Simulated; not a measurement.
# Calculated records

```cif
data_tlcl
_symmetry_space_group_name_H-M 'P6_3/mmc'
_symmetry_Int_Tables_number 194
_cell_length_a 4.3475
_cell_length_b 4.3475
_cell_length_c 7.7245
_cell_angle_alpha 90.000
_cell_angle_beta 90.000
_cell_angle_gamma 120.000
_cell_volume 126.44
loop_
_atom_site_label
_atom_site_type_symbol
_atom_site_symmetry_multiplicity
_atom_site_Wyckoff_symbol
_atom_site_fract_x
_atom_site_fract_y
_atom_site_fract_z
_atom_site_occupancy
Tl1 Tl 2 a 0.00000 0.00000 0.00000 1
Cl1 Cl 2 c 0.33333 0.66667 0.25000 1
_calc_subject 'TlCl (model cell, started as NiAs type): the cell at rest'
_calc_method 'DFT PBEsol, scalar-relativistic, plane waves, PAW; PAW set soft_1'
_calc_program 'unnamed code'
_calc_settings_of_one_run 'cutoff 420 eV, 9×9×6 k-mesh, fixed occupations, PAW set soft 1'
_calc_cost '4 runs, 10 s in all on 4 threads of Intel Xeon Platinum 8488C (Sapphire Rapids), shared host (the runs of this entry)'
_calc_notes 'The structure was built from a prototype and need not be the compound’s stable phase. Spin-orbit coupling is left out, which can matter for the heavy elements here. The PAW files were made for PBE and serve the other functionals too. The starting cell was built on a prototype and not taken from a measurement, so the phase need not exist.'
_calc_space_group_after_relaxation_within_0p01_a 'P6_3/mmc'
_calc_lattice_constant_a '4.348 Å'
_calc_lattice_constant_b '4.348 Å'
_calc_lattice_constant_c '7.724 Å'
_calc_volume_per_atom '31.6 Å³'
_calc_gap_on_the_k_mesh '1.78 eV'
```

[Logs are printed without paths, hosts, clocks, repeated set-up lines and the standing remarks that a program may print on its own settings, such as how far it seeks lower states.]

[Hosts, paths, dates, database ids (printed as entryN), source tags and the programs' standing remarks are cut or masked in the printed files.]
